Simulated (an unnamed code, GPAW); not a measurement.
**Screening of a field by 1T-HfS2 under arsenene, AB**

Wanted: the out-of-plane polarisability of 1T-HfS2 under arsenene, AB.

Program: GPAW 26.7.0 and the unnamed code. Level of theory: unnamed-code plane waves; layer without images along its normal, relaxation of atoms and in-plane cell, with D3(BJ) dispersion; PAW set soft_1, in the first sound run; inputs show where later runs differ. Results are calculated unless marked as measured.

## Step 1: Starting point

The cell holds 5 atoms: 2 S, 1 Hf and 2 As. Cell: a = 3.625 Å, b = 3.625 Å, c = 21.612 Å, α = 90.0°, β = 90.0°, γ = 120.0°. Regions: layer 1: 1T-HfS2, 3 atoms (2 S and 1 Hf); layer 2: arsenene, 2 atoms (2 As). Vacuum lies along c.

Structure file:

```cif
data_structure
_symmetry_space_group_name_H-M 'P 1'
_symmetry_Int_Tables_number 1
_cell_length_a 3.6250
_cell_length_b 3.6250
_cell_length_c 21.6122
_cell_angle_alpha 90.000
_cell_angle_beta 90.000
_cell_angle_gamma 120.000
_cell_volume 245.95
loop_
_atom_site_label
_atom_site_type_symbol
_atom_site_fract_x
_atom_site_fract_y
_atom_site_fract_z
_atom_site_occupancy
S1 S 0.66667 0.33333 0.32389 1
Hf2 Hf 0.00000 0.00000 0.39821 1
S3 S 0.33333 0.66667 0.47252 1
As4 As 0.00000 0.00000 0.61133 1
As5 As 0.66667 0.33333 0.67611 1
```

## Step 2: Relaxation

Forces are removed first; all later runs use this geometry.

input.yaml

```yaml
crystal:
  lattice:
    - [3.625, 0.0, 0.0]
    - [-1.8125, 3.1393420887, 0.0]
    - [0.0, 0.0, 21.6121591907]
  atoms:
    - { symbol: S, position: [0.6666666667, 0.3333333333, 0.3238917472] }
    - { symbol: Hf, position: [0.0, 0.0, 0.3982054509] }
    - { symbol: S, position: [0.3333333333, 0.6666666667, 0.4725191546] }
    - { symbol: As, position: [0.0, 0.0, 0.6113299034] }
    - { symbol: As, position: [0.6666666667, 0.3333333333, 0.6761082528] }
  periodic: [true, true, false]
kpoints:
  mp_grid: { grid: [9, 9, 1] }
hamiltonian:
  xc: pbe
  dispersion: d3bj
  pseudopotentials: { kind: paw, paw: { folder: soft_1 } }
scf:
  occupations: { method: fermi_dirac, width: 0.05 }
relax:
  f_tol: 0.01
  max_steps: 90
  cell: {}
```

The run is started by

```bash
$ dft run input.yaml --threads 4 --pin off --max-ram 8192MiB --backend cpu --events-out ev --progress --plain --runs-dir out
```

Numbers of over 12 decimals in the logs are rounded to 6 here.

What it wrote:

```text
Warning: crystal.periodic: the lattice vector that does not repeat stood 0.000° off the slab's normal, 21.612 Å along it as the deck builds it. The run solves the slab on a vector along the normal, 39.024 Å long, with every atom where it was (on the deck's vector they left 14.00 Å outside them, and the widest stretch free of ions among them is 3.00 Å). A fractional position that the run reports is one of the run's ce [...]
crystal.periodic: the lattice vector that does not repeat stood 0.000° off the slab's normal, 21.612 Å along it as the deck builds it. The run solves the slab on a vector along the normal, 39.024 Å long, with every atom where it was (on the deck's vector they left 14.00 Å outside them, and the widest stretch free of ions among them is 3.00 Å). A fractional position that the run reports is one of the run's cell, which [...]
Engine: dft, x86_64-unknown-linux-gnu
Pseudopotentials: kind: paw
Pseudopotential: S, paw, valence charge 6, recommended cutoff 420 eV (normal), soft_1/S.paw
Pseudopotential: Hf, paw, valence charge 26, recommended cutoff 420 eV (normal), soft_1/Hf.paw
Pseudopotential: As, paw, valence charge 15, recommended cutoff 420 eV (normal), soft_1/As.paw
Functional definition: PBE
  parameter kappa = 0.804
  parameter beta = 0.066725
  exchange = pbe_x(kappa = kappa, mu = beta*pi^2/3)
  correlation = pbe_c(beta = beta)
Crystal: 5 atoms, lattice volume = 444.101 Å³
Basis set: ecut = 420 eV, 8567 PW (Γ), exchange–correlation on 50×50×540 points (8 copies of the dense FFT grid, shifted against one another)
Bands: 41, of which v1, the nominal top of the filled ones, is band 34 counted from 1 (33 counted from 0)
Symmetry: 6 space group operations
Space group: P3m1 (ITA 156), of the structure as read, at distance tolerance 7.6e-5 Å
k-points: 12 of 81 (time reversal used)
Non-local potential: S, projectors of the file, l = 0: 2, l = 1: 2, l = 2: 1
Non-local potential: Hf, projectors of the file, l = 0: 3, l = 1: 2, l = 2: 2, l = 3: 3
Non-local potential: As, projectors of the file, l = 0: 2, l = 1: 2, l = 2: 3, l = 3: 1
PAW form: soft (Blöchl's): semilocal exchange-correlation on the pseudo side does not see the compensation charge
PAW one-centre angular grid: S, 110 points (default); XC on 64 Gauss nodes
PAW one-centre angular grid: Hf, 590 points (default); XC on 64 Gauss nodes
PAW one-centre angular grid: As, 590 points (default); XC on 64 Gauss nodes
Initial wavefunctions: pseudopotential atomic-orbital guess
Functional: x = pbe(κ = 0.804, μ = 0.219515), c = pbe(β = 0.066725)
SCF iter   1: F=—  HF=-27245.347765 eV  |F-HF|=—  |Δ(HF+E_count)|=         —  Δρ=2.25e-2  dr2=3.89e0  ethr=3.10e-3  ⟨swp⟩=14.2  Hψ=2922  notcnv=0  defer=2
preconditioner: auto → LDOS  [insulator: Δε(μ)=0.402 eV  Ē_g=10.808 eV  σ=0.050 eV  W_gap=0.96  n_scr=24 (ndim 8)  ℏωp=11.1 eV  f_vac=0.710  D(μ)=0.07/eV (n_scr^D=2)  ε∞_Penn≈2.1  β→1.0]
SCF iter   2: F=—  HF=-27247.451476 eV  |F-HF|=—  |Δ(HF+E_count)|=    2.10e0  Δρ=3.99e-2  dr2=2.03e1  ethr=3.10e-3  ⟨swp⟩=5.0  Hψ=1381  notcnv=0  defer=23  recentre
SCF iter   3: F=—  HF=-27244.547939 eV  |F-HF|=—  |Δ(HF+E_count)|=    2.90e0  Δρ=9.73e-3  dr2=8.34e-1  ethr=3.10e-3  ⟨swp⟩=5.0  Hψ=1359  notcnv=0  defer=15
SCF iter   4: F=—  HF=-27244.387388 eV  |F-HF|=—  |Δ(HF+E_count)|=   1.61e-1  Δρ=2.18e-3  dr2=1.06e-1  ethr=1.23e-3  ⟨swp⟩=4.0  Hψ=911  notcnv=0  defer=24
SCF iter   5: F=—  HF=-27244.383729 eV  |F-HF|=—  |Δ(HF+E_count)|=   3.66e-3  Δρ=1.37e-3  dr2=5.84e-2  ethr=1.56e-4  ⟨swp⟩=3.7  Hψ=959  notcnv=0  defer=24
SCF iter   6: F=—  HF=-27244.378763 eV  |F-HF|=—  |Δ(HF+E_count)|=   4.97e-3  Δρ=5.17e-4  dr2=6.91e-3  ethr=8.59e-5  ⟨swp⟩=2.3  Hψ=614  notcnv=0  defer=24
SCF iter   7: F=—  HF=-27244.378388 eV  |F-HF|=—  |Δ(HF+E_count)|=   3.75e-4  Δρ=1.43e-4  dr2=3.45e-4  ethr=1.02e-5  ⟨swp⟩=2.7  Hψ=764  notcnv=0  defer=24
SCF iter   8: F=—  HF=-27244.378387 eV  |F-HF|=—  |Δ(HF+E_count)|=   1.18e-6  Δρ=6.64e-5  dr2=3.23e-5  ethr=5.08e-7  ⟨swp⟩=3.0  Hψ=862  notcnv=0  defer=24
SCF iter   9: F=—  HF=-27244.378379 eV  |F-HF|=—  |Δ(HF+E_count)|=   7.98e-6  Δρ=2.76e-5  dr2=5.83e-6  ethr=4.75e-8  ⟨swp⟩=3.0  Hψ=949  notcnv=0  defer=24
SCF iter  10: F=—  HF=-27244.378377 eV  |F-HF|=—  |Δ(HF+E_count)|=   2.57e-6  Δρ=1.25e-5  dr2=2.37e-6  ethr=8.58e-9  ⟨swp⟩=2.8  Hψ=1001  notcnv=0  defer=24
SCF iter  11: F=-27244.378377 eV  HF=-27244.378376 eV  |F-HF|=5.50e-8  |Δ(HF+E_count)|=   2.02e-7  Δρ=2.79e-6  dr2=3.56e-8  ethr=1.47e-10  ⟨swp⟩=6.2  Hψ=2690  notcnv=0
SCF 1 converged in 11 iterations: F = -27244.378377 eV  dr2 = 3.56e-8
  greatest PAW one-centre occupation: 0.999 electrons in one spin orbital (limit 2), on the As atom at site 3 (counted from 0), in its partial waves of l = 2
relax step   1: F+E_penalty+E_count = -27244.37837652 eV  Δ(F+E_penalty+E_count) = +0.000e0 eV  max|allowed force component| = 1.722e0 eV/Å  Δτ_max = 0.0000 Å  P = -4.676 N/m  Ω = 444.101 Å³  fix = [c, alpha, beta]  reactions: c -0.000 N/m  (11 SCF iters, dr2 threshold 1.00e-7 eV, accepted)
Crystal: 5 atoms, lattice volume = 440.213 Å³
Basis set: ecut = 420 eV, 8495 PW (Γ), exchange–correlation on 50×50×540 points (8 copies of the dense FFT grid, shifted against one another)
Initial density: handed on by an earlier stage of this run
Initial wavefunctions: those handed on with the density
iter 1 solved again at ethr=3.95e-4 eV; its pass at ethr=3.10e-3 eV (dr2=2.68e-1 eV) is discarded
SCF iter   1: F=—  HF=-27244.695554 eV  |F-HF|=—  |Δ(HF+E_count)|=         —  Δρ=4.51e-3  dr2=3.35e-1  ethr=3.95e-4  ⟨swp⟩=2.8  Hψ=3182  notcnv=0
eigensolver tolerance schedule calibrated: the retry pair's looser diagonalisation under-reported the residual by θ = 0.20 (0.22/decade); ethr = c·dr2/N_el runs at the constant in force after the calibration composes with the one it found (an armed cap, an earlier calibration), c = 2.0e-2
preconditioner: auto → LDOS  [insulator: Δε(μ)=0.256 eV  Ē_g=11.170 eV  σ=0.050 eV  W_gap=0.85  n_scr=24 (ndim 8)  ℏωp=11.2 eV  f_vac=0.720  D(μ)=0.30/eV (n_scr^D=4)  ε∞_Penn≈2.0  β→1.0]
SCF iter   2: F=—  HF=-27244.825309 eV  |F-HF|=—  |Δ(HF+E_count)|=   1.30e-1  Δρ=6.84e-3  dr2=9.41e-1  ethr=1.00e-4  ⟨swp⟩=6.7  Hψ=1839  notcnv=0  defer=4  recentre
SCF iter   3: F=—  HF=-27244.623154 eV  |F-HF|=—  |Δ(HF+E_count)|=   2.02e-1  Δρ=9.80e-4  dr2=1.64e-2  ethr=1.00e-4  ⟨swp⟩=4.8  Hψ=1253  notcnv=0  defer=18
SCF iter   4: F=—  HF=-27244.620632 eV  |F-HF|=—  |Δ(HF+E_count)|=   2.52e-3  Δρ=3.11e-4  dr2=1.62e-3  ethr=4.90e-6  ⟨swp⟩=4.2  Hψ=1154  notcnv=0  defer=20
[...]
SCF iter   3: F=—  HF=-27244.645929 eV  |F-HF|=—  |Δ(HF+E_count)|=   2.01e-2  Δρ=9.08e-4  dr2=1.40e-2  ethr=1.45e-4  ⟨swp⟩=4.1  Hψ=891  notcnv=0
SCF iter   4: F=—  HF=-27244.644845 eV  |F-HF|=—  |Δ(HF+E_count)|=   1.08e-3  Δρ=2.97e-4  dr2=1.69e-3  ethr=2.06e-5  ⟨swp⟩=2.9  Hψ=799  notcnv=0  defer=1
SCF iter   5: F=—  HF=-27244.644672 eV  |F-HF|=—  |Δ(HF+E_count)|=   1.73e-4  Δρ=1.02e-4  dr2=6.09e-5  ethr=2.49e-6  ⟨swp⟩=2.5  Hψ=726  notcnv=0  defer=1
SCF iter   6: F=—  HF=-27244.644686 eV  |F-HF|=—  |Δ(HF+E_count)|=   1.38e-5  Δρ=4.22e-5  dr2=1.25e-5  ethr=8.96e-8  ⟨swp⟩=3.4  Hψ=1127  notcnv=0  defer=1
SCF iter   7: F=—  HF=-27244.644686 eV  |F-HF|=—  |Δ(HF+E_count)|=   1.92e-7  Δρ=1.11e-5  dr2=8.96e-7  ethr=1.83e-8  ⟨swp⟩=2.9  Hψ=887  notcnv=0  defer=1
SCF iter   8: F=-27244.644686 eV  HF=-27244.644686 eV  |F-HF|=5.68e-8  |Δ(HF+E_count)|=   2.54e-7  Δρ=3.85e-6  dr2=8.42e-8  ethr=7.35e-10  ⟨swp⟩=7.2  Hψ=2464  notcnv=0
SCF 3 converged in 8 iterations: F = -27244.644686 eV  dr2 = 8.42e-8
relax step   3: F+E_penalty+E_count = -27244.64468604 eV  Δ(F+E_penalty+E_count) = -2.417e-2 eV  max|allowed force component| = 1.395e-1 eV/Å  Δτ_max = 0.1694 Å  P = -0.116 N/m  Ω = 438.218 Å³  energy of the carried Pulay correction = +2.428e-4 eV  fix = [c, alpha, beta]  reactions: c -0.000 N/m  (8 SCF iters, dr2 threshold 5.00e-7 eV, accepted)
[...]
relax step   4: F+E_penalty+E_count = -27244.64782919 eV  Δ(F+E_penalty+E_count) = -3.143e-3 eV  max|allowed force component| = 1.147e-1 eV/Å  Δτ_max = 0.1820 Å  P = -0.514 N/m  Ω = 438.568 Å³  energy of the carried Pulay correction = +2.283e-4 eV  fix = [c, alpha, beta]  reactions: c -0.000 N/m  (8 SCF iters, dr2 threshold 5.00e-7 eV, accepted)
[...]
relax step   5: F+E_penalty+E_count = -27244.64861442 eV  Δ(F+E_penalty+E_count) = -7.852e-4 eV  max|allowed force component| = 2.341e-1 eV/Å  Δτ_max = 0.0410 Å  P = -0.297 N/m  Ω = 437.539 Å³  energy of the carried Pulay correction = +2.710e-4 eV  fix = [c, alpha, beta]  reactions: c -0.000 N/m  (7 SCF iters, dr2 threshold 5.00e-7 eV, accepted)
[...]
relax step   6: F+E_penalty+E_count = -27244.65158628 eV  Δ(F+E_penalty+E_count) = -2.972e-3 eV  max|allowed force component| = 2.454e-2 eV/Å  Δτ_max = 0.0428 Å  P = -0.115 N/m  Ω = 437.849 Å³  energy of the carried Pulay correction = +2.581e-4 eV  fix = [c, alpha, beta]  reactions: c -0.000 N/m  (6 SCF iters, dr2 threshold 5.00e-7 eV, accepted)
[...]
relax step   7: F+E_penalty+E_count = -27244.65171665 eV  Δ(F+E_penalty+E_count) = -1.304e-4 eV  max|allowed force component| = 1.669e-3 eV/Å  Δτ_max = 0.0069 Å  P = -0.014 N/m  Ω = 437.372 Å³  energy of the carried Pulay correction = +2.780e-4 eV  fix = [c, alpha, beta]  reactions: c -0.000 N/m  (7 SCF iters, dr2 threshold 3.77e-8 eV, accepted)
Initial wavefunctions: pseudopotential atomic-orbital guess (no wavefunctions were taken with the density)
iter 1 solved again at ethr=3.43e-6 eV; its pass at ethr=3.10e-3 eV (dr2=2.33e-3 eV) is discarded
SCF iter   1: F=—  HF=-27244.651366 eV  |F-HF|=—  |Δ(HF+E_count)|=         —  Δρ=9.29e-6  dr2=4.03e-7  ethr=3.43e-6  ⟨swp⟩=4.8  Hψ=4823  notcnv=0
eigensolver tolerance schedule: the retry pair's looser diagonalisation over-reported the residual by 5781.78 of it (diagonalisation noise at an unbounded share of the residual, at the tolerance the schedule requests for it); recorded, not acted on — ethr = c·dr2/N_el stays at c = 1.0e-1
preconditioner: auto → LDOS  [insulator: Δε(μ)=0.229 eV  Ē_g=11.119 eV  σ=0.050 eV  W_gap=0.80  n_scr=24 (ndim 8)  ℏωp=11.2 eV  f_vac=0.720  D(μ)=0.35/eV (n_scr^D=4)  ε∞_Penn≈2.0  β→1.0]
SCF iter   2: F=—  HF=-27244.651415 eV  |F-HF|=—  |Δ(HF+E_count)|=   4.90e-5  Δρ=1.27e-5  dr2=2.17e-6  ethr=5.93e-10  ⟨swp⟩=6.3  Hψ=1932  notcnv=0
SCF iter   3: F=—  HF=-27244.651415 eV  |F-HF|=—  |Δ(HF+E_count)|=   6.83e-7  Δρ=2.44e-6  dr2=7.54e-8  ethr=5.93e-10  ⟨swp⟩=4.0  Hψ=1113  notcnv=0
SCF iter   4: F=—  HF=-27244.651415 eV  |F-HF|=—  |Δ(HF+E_count)|=  4.73e-10  Δρ=1.38e-6  dr2=4.00e-8  ethr=1.11e-10  ⟨swp⟩=3.1  Hψ=867  notcnv=0
SCF iter   5: F=—  HF=-27244.651415 eV  |F-HF|=—  |Δ(HF+E_count)|=  9.39e-10  Δρ=4.17e-7  dr2=2.88e-9  ethr=5.89e-11  ⟨swp⟩=2.3  Hψ=631  notcnv=0
SCF iter   6: F=—  HF=-27244.651415 eV  |F-HF|=—  |Δ(HF+E_count)|=  2.62e-10  Δρ=2.16e-7  dr2=1.00e-9  ethr=4.23e-12  ⟨swp⟩=3.2  Hψ=809  notcnv=0
SCF iter   7: F=—  HF=-27244.651415 eV  |F-HF|=—  |Δ(HF+E_count)|=  2.18e-11  Δρ=8.80e-8  dr2=1.26e-10  ethr=1.47e-12  ⟨swp⟩=2.3  Hψ=767  notcnv=0
SCF iter   8: F=-27244.651415 eV  HF=-27244.651415 eV  |F-HF|=3.13e-10  |Δ(HF+E_count)|=  2.55e-11  Δρ=1.89e-8  dr2=3.56e-12  ethr=1.00e-12  ⟨swp⟩=9.2  Hψ=3592  notcnv=0
SCF 8 converged in 8 iterations: F = -27244.651415 eV  dr2 = 3.56e-12
relax step   8: F+E_penalty+E_count = -27244.65141480 eV  Δ(F+E_penalty+E_count) = +3.018e-4 eV  max|allowed force component| = 1.665e-3 eV/Å  Δτ_max = 0.0000 Å  P = -0.012 N/m  Ω = 437.372 Å³  fix = [c, alpha, beta]  reactions: c -0.000 N/m  stress off target by 1.23e-2 N/m on what of the cell is left free  SCF on the basis re-selected at this cell (its energy is not comparable with the rows above)  (8 SCF iters)
basis re-selected at this cell: Δ(F+E_penalty+E_count) = +3.018e-4 eV, ΔP = +0.002 N/m vs the last step (what re-selecting the basis moved, of the pressure what is left beyond the Pulay correction that the steps carried, after the strain that the cell walked since its last selection, with what the two solves' SCF thresholds leave and, on support functions, any second-order correction that the steps lacked; it is no m [...]
SCF converged after 8 iterations
Free energy (F): -27244.651415 eV
Harris-Foulkes:  -27244.651415 eV  (|F-HF|=3.13e-10)
Internal energy: -27244.647800 eV  (E = F + TS)
E sigma→0 (E₀):  -27244.649608 eV
Entropy (-TS):   -0.003614 eV (-0.723 meV/atom)
Fermi energy:    -5.296548 eV
--- Per-component energies (eV) ---
  E_band       = -1703.730322
  E_kinetic    = 809.408372
  E_local      = -259980.571697  (includes V_loc(G=0)·N_el)
  E_nonlocal   = -655.871396
  E_hartree    = 129496.313532
  E_xc         = -583.895196
  E_vxc        = -565.815672  (∫ρ·V_xc dr)
  E_paw        = -12941.621110  (= ΣΔE_a)
  E_vpaw       = -303.507440  (= ΣTr[D̂ρ^β])
  E_aug_tail   = 0.000063  (compensation charges beyond the density's cutoff)
  E_ewald      = 116612.976262
  E_disp       = -1.386631  (pairwise vdW)
  E_smearing   = -0.003614  (= −TS)
  E_closure    = -0.000000  (closes the sum)
  Σ components = -27244.651415   (vs F -27244.651415, Δ=0.00e0)
--- Forces (eV/Å), atoms counted from 1 ---
  atom   1  S     -0.00000000     0.00000000     0.00001423
  atom   2  Hf    -0.00000000     0.00000000     0.00166459
  atom   3  S      0.00000000     0.00000000     0.00002139
  atom   4  As    -0.00000000     0.00000000    -0.00008312
  atom   5  As     0.00000000     0.00000000    -0.00161714
  max |Σ_I F_I| component: 4.64e-8 eV/Å
--- 2D stress c σ (N/m, compression-positive) ---
       -0.012268       0.000000      -0.000000
       -0.000000      -0.012268      -0.000000
       -0.000000      -0.000000      -0.000000
  P = ½ c Tr σ = -0.0123 N/m
--- Relaxed structure (7 steps of the walk, 7 accepted, 1 SCFs on fresh bases) ---
  F+E_penalty+E_count = -27244.65141480 eV   max|allowed force component| = 1.665e-3 eV/Å   (the final SCF, on the basis selected at the relaxed cell)
  cell:  # Å, volume = 437.3722 Å³
    - [3.597432, 0.0, 0]
    - [-1.798716, 3.115468, 0]
    - [0, 0, 39.024318]
  atoms:
    - { symbol: S, position: [0.666667, 0.333333, 0.183977] }
    - { symbol: Hf, position: [-3.0586029625688885e-17, -7.401486830726667e-18, 0.221430] }
    - { symbol: S, position: [0.333333, 0.666667, 0.259057] }
    - { symbol: As, position: [-3.3628232859715336e-17, -7.401486830726677e-18, 0.337257] }
    - { symbol: As, position: [0.666667, 0.333333, 0.372873] }
```

Run time: 34 s. Hardware: 4 threads of Intel Xeon Platinum 8488C (Sapphire Rapids), shared host; peak memory 1 GiB; 2.1 min of CPU time.

The steps of the relaxation:

```
step  energy less that of the first step (eV)  largest force component (eV/Å)  volume (Å³)
   1                                   0.0000                          1.7223       444.10
   2                                  -0.2421                          0.6426       440.21
   3                                  -0.2663                          0.1395       438.22
   4                                  -0.2695                          0.1147       438.57
   5                                  -0.2702                          0.2341       437.54
   6                                  -0.2732                          0.0245       437.85
   7                                  -0.2733                          0.0017       437.37
  8*                                  -0.2730                          0.0017       437.37
```

Relaxation steps marked * repeat the geometry before them on a plane-wave basis chosen anew for their cell, so energy and pressure can jump there.

The run keeps the 6 symmetry operations that it works with, so distortions that break them were not tested.

```
cell as run  before  after  change
      a (Å)   3.625  3.597  -0.8 %
      b (Å)   3.625  3.597  -0.8 %
```

The atoms that moved most (Å, along periodic axes as changes of fractional coordinates times the final cell, across vacuum about the mean position):

```
atom     dx     dy      dz  length
  S1  0.000  0.000   0.180   0.180
  S3  0.000  0.000  -0.103   0.103
 As5  0.000  0.000  -0.061   0.061
 As4  0.000  0.000  -0.051   0.051
 Hf2  0.000  0.000   0.035   0.035
```

The relaxed structure:

```xyz
5
Lattice="3.5974 0.0000 0.0000 -1.7987 3.1155 0.0000 0.0000 0.0000 39.0243" Properties=species:S:1:pos:R:3
S     1.7987    1.0385    7.1796
Hf    0.0000    0.0000    8.6412
S     0.0000    2.0770   10.1095
As    0.0000    0.0000   13.1612
As    1.7987    1.0385   14.5511
```

This step gave:

```yaml
free_energy: -27244.6514 eV
smearing_term_ts: 0.003614 eV
gap_by_band_count: 0.2288 eV
symmetry_operations: 6
```

The relaxation lowered the energy of the cell by 0.273 eV.

(Part 1 of 3 ends here.)

[Logs are printed without paths, hosts, clocks, repeated set-up lines and the standing remarks that a program may print on its own settings, such as how far it seeks lower states.]

[Hosts, paths, dates, database ids (printed as entryN), source tags and the programs' standing remarks are cut or masked in the printed files.]
